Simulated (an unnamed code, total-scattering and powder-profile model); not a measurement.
## Reading a pair distribution function

The sample is crystalline TiZn6Cd. G(r) = 4πr[ρ(r) − ρ₀] is calculated in real space: each pair gives a Gaussian of variance (Ui + Uj)(1 − δ₂/r² + Qbroad²r²) and weight bi bj/⟨b⟩², damped by exp(−(Qdamp r)²/2) and cut at Qmax. Settings: X-ray weights (bi = Z), Uiso Cd 0.0036, Zn 0.0045, Ti 0.0051 Å², Qmax 30 Å⁻¹, Qdamp 0.06 Å⁻¹, Qbroad 0.02 Å⁻¹, δ₂ 2.5 Å², r up to 20.0 Å.

```text
 0.90  -0.73   1.00  -0.85   1.10  -0.90   1.20  -1.02
 1.30  -1.06   1.40  -1.18   1.50  -1.23   1.60  -1.35
 1.70  -1.39   1.80  -1.51   1.90  -1.55   2.00  -1.68
 2.10  -1.71   2.20  -1.85   2.30  -1.87   2.40  -2.01
 2.50  -1.57   2.60   1.21   2.70   9.56   2.80  14.65
 2.90   6.10   3.00  -1.11   3.10  -2.42   3.20  -2.64
 3.30  -2.68   3.40  -2.79   3.50  -2.83   3.60  -2.77
 3.70  -2.29   3.80  -0.56   3.90   2.53   4.00   0.88
 4.10  -2.17   4.20  -3.08   4.30  -3.44   4.40  -3.54
 4.50  -3.35   4.60  -0.60   4.70   8.59   4.80  14.18
 4.90   7.07   5.00  -1.08   5.10  -3.77   5.20  -4.08
 5.30  -3.69   5.40  -1.48   5.50   2.95   5.60   2.42
 5.70  -2.13   5.80  -4.13   5.90  -4.37   6.00  -2.38
 6.10   4.33   6.20   9.20   6.30   3.54   6.40  -3.13
 6.50  -4.79   6.60  -4.58   6.70  -2.08   6.80  -0.28
 6.90  -2.84   7.00  -4.92   7.10  -3.73   7.20   3.92
 7.30  15.74   7.40  13.56   7.50   1.14   7.60  -4.75
 7.70  -4.76   7.80  -3.03   7.90  -3.32   8.00  -5.05
 8.10  -3.91   8.20   1.78   8.30   7.75   8.40   4.28
 8.50  -2.41   8.60  -3.35   8.70   0.93   8.80   2.12
 8.90  -2.28   9.00  -4.03   9.10  -1.33   9.20   1.34
 9.30  -0.72   9.40  -3.60   9.50  -1.82   9.60   0.76
 9.70  -1.17   9.80  -1.01   9.90   8.19  10.00  15.17
10.10   7.16  10.20  -3.39  10.30  -6.68  10.40  -7.01
10.50  -5.64  10.60  -0.60  10.70   5.34  10.80   3.38
10.90  -2.80  11.00  -4.23  11.10  -3.42  11.20  -4.28
11.30  -1.01  11.40   4.46  11.50   2.62  11.60  -1.83
11.70  -0.93  11.80  -0.34
```
(pairs of r in Å and G in Å⁻²)

**Question.** Assign the peaks at low r and give the coordination.

| maximum (Å) | G (Å⁻²) | heaviest pairs near it |
| --- | --- | --- |
| 2.79 | 14.8 | Zn–Zn 2.641 to 2.900 Å, 8 per Zn on average; Cd–Zn 2.770 to 2.839 Å, 12 per Cd on average; Zn–Ti 2.709 to 2.770 Å, 2 per Zn on average |
| 3.92 | 2.7 | Zn–Zn 3.923 Å, 4.7 per Zn on average; Cd–Ti 3.918 Å, 4 per Cd on average; Cd–Cd 3.927 Å, 2 per Cd on average |

Weights bi bj/⟨b⟩² an atom pair: Cd–Cd 2.36, Cd–Zn 1.47, Cd–Ti 1.08, Zn–Zn 0.92, Zn–Ti 0.68, Ti–Ti 0.50.

Below the shortest distance G follows −4πρ₀r with ρ₀ = 0.0664 Å⁻³, a slope of -0.834 Å⁻³. The cut at Qmax adds ripples of period 2π/Qmax = 0.21 Å.

The structure:

Space group P4/mmm (no. 123), a = 5.5403 Å, c = 3.9266 Å.

| site | atom | x | y | z |
| --- | --- | --- | --- | --- |
| 1b | Cd | 0 | 0 | 1/2 |
| 4j | Zn | 0.7383 | 0.7383 | 0 |
| 2e | Zn | 0 | 1/2 | 1/2 |
| 1d | Ti | 1/2 | 1/2 | 1/2 |

A made-up structure: cell and coordinates come from a PBEsol relaxation of a made-up starting structure.

The run (unnamed code, cell relaxation, PBEsol, TiZn6Cd, 8 atoms, k-mesh 5×5×7, cutoff 420 eV) took 27 s on 4 threads of Arm Neoverse V1, shared host.

[Logs are printed without paths, hosts, clocks, repeated set-up lines and the standing remarks that a program may print on its own settings, such as how far it seeks lower states.]

[A formula made up here can match a known compound.]
